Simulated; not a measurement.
Computed results, one entry a study.

### Ta2NF2 monolayer: from the cell to its phonons

The cell holds 5 atoms: 1 N, 2 Ta and 2 F. Cell: a = 3.303 Å, b = 3.303 Å, c = 33.200 Å, α = 90.0°, β = 90.0°, γ = 120.0°. Vacuum lies along c.

* method: DFT PBE, scalar-relativistic, plane waves, PAW
* program: unnamed code
* settings of one run: cutoff 420 eV, 12×12×1 k-mesh, 6×6×1 q-mesh, Methfessel-Paxton occupations, smearing width 0.15 eV
* cost: 2 runs, 16 min in all on 8 threads of Arm Neoverse V2, shared host (the runs of this entry)
* notes: Values taken over the cell’s volume include its vacuum. The program’s warnings: eigensolver not converged, symmetry narrowed by fft grid and vibrations at or below zero. With no gap, or one that is small against the smearing, the frequencies hang on the k mesh and the smearing, most of all near Kohn anomalies. The phonon runs are without spin polarisation, although the cell has an odd electron count. In a sheet or slab the interpolated bending branch near Γ is rough, since the rotational sum rule isn’t imposed. Spin-orbit coupling is left out, which can matter for the heavy elements here. A phonon run warned that its eigensolver left some bands unconverged in a pass. The starting cell was built on a prototype and not taken from a measurement. These are harmonic frequencies at zero temperature: anharmonic shifts, linewidths and thermal expansion are left out.
* space group (within 0.01 Å): P-3m1
* area per atom: 1.89 Å²
* electronic character: no gap on this mesh
* highest optical mode at the zone centre (no LO-TO term): 609 cm⁻¹
* lowest optical zone-centre mode: 108 cm⁻¹
* lowest mode on the q mesh (acoustic modes at Γ apart): -124 cm⁻¹
* highest frequency on the path or at a solved wavevector: 612 cm⁻¹
* imaginary modes on the 6×6×1 q mesh: yes

Modes are clearly imaginary (beyond 10i cm⁻¹) at 6 of the 7 irreducible wavevectors, most at q = (0, -0.5, 0) (124.1i cm⁻¹), so this structure is not a minimum of the energy. The optical modes at Γ span 108 to 609 cm⁻¹.

[Hosts, paths, dates, database ids (printed as entryN), source tags and the programs' standing remarks are cut or masked in the printed files.]
